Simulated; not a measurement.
Entries from a set of simulations; values are calculated unless marked as measured. Some values are withheld and marked by numbers in brackets.

**How Ta(110) screens a field**

The cell holds 6 atoms: 6 Ta. Its edges and angles: a = 2.867 Å, b = 2.867 Å, c = 29.703 Å, α = 90.0°, β = 90.0°, γ = 70.5°. Vacuum lies along c.

* method: plane-wave DFT, r2SCAN, built-in PAW (and 1 further level or step)
* program: unnamed code
* settings of one run: cutoff 500 eV, 18×18×1 k-mesh, Fermi-Dirac occupations, smearing width 0.1 eV, metal Ta, face 110, 6 layers
* cost: 10 runs, 9.2 min in all on 4 threads of Arm Neoverse V2, shared host (the runs of this entry)
* notes: The program’s warnings: xc potential rough in thin density. The atoms are held at bulk positions with the tabulated experimental lattice constant.
* work function: 4.88 eV
* image plane, upper face: [1]
* induced electrons on the upper face over ε₀E: -0.998
* equivalent conductor thickness p/(ε₀AE): 16.1 Å
* inner field over outer field: 8.4e-4

### How Zn(0001) screens a field

The cell holds 5 atoms: 5 Zn. Cell: a = 2.660 Å, b = 2.660 Å, c = 27.874 Å, α = 90.0°, β = 90.0°, γ = 60.0°. Vacuum lies along c.

- method: plane-wave DFT, PBE, built-in PAW (and 1 further level or step)
- program: unnamed code
- settings of one run: cutoff 420 eV, 24×24×1 k-mesh, smearing width 0.1 eV, metal Zn, face 0001, 5 layers
- cost: 10 runs, 2.6 min in all on 4 threads of Arm Neoverse V2, shared host (the runs of this entry)
- notes: The program’s warnings: xc potential rough in thin density. The atoms are held at bulk positions with the tabulated experimental lattice constant.
- work function: 4.03 eV
- image plane, upper face: [2]
- induced electrons on the upper face over ε₀E: -0.988
- equivalent conductor thickness p/(ε₀AE): 12.9 Å
- inner field over outer field: 0.00318

**Question.** What are the withheld values?

[1] image plane, upper face (Ta(110)): 2.22 Å. The induced charge has its centre 2.22 Å outside the outermost atoms; this is the plane from which a capacitor's gap or an image potential counts.
[2] image plane, upper face (Zn(0001)): 1.61 Å. The induced charge has its centre 1.61 Å outside the outermost atoms; this is the plane from which a capacitor's gap or an image potential counts.

[Hosts, paths, dates, database ids (printed as entryN), source tags and the programs' standing remarks are cut or masked in the printed files.]

[Maps of the electrostatic potential energy from the program leave out the sawtooth potential of an applied field or a dipole correction, so their vacuum need not be flat; planar profiles and work functions include it.]
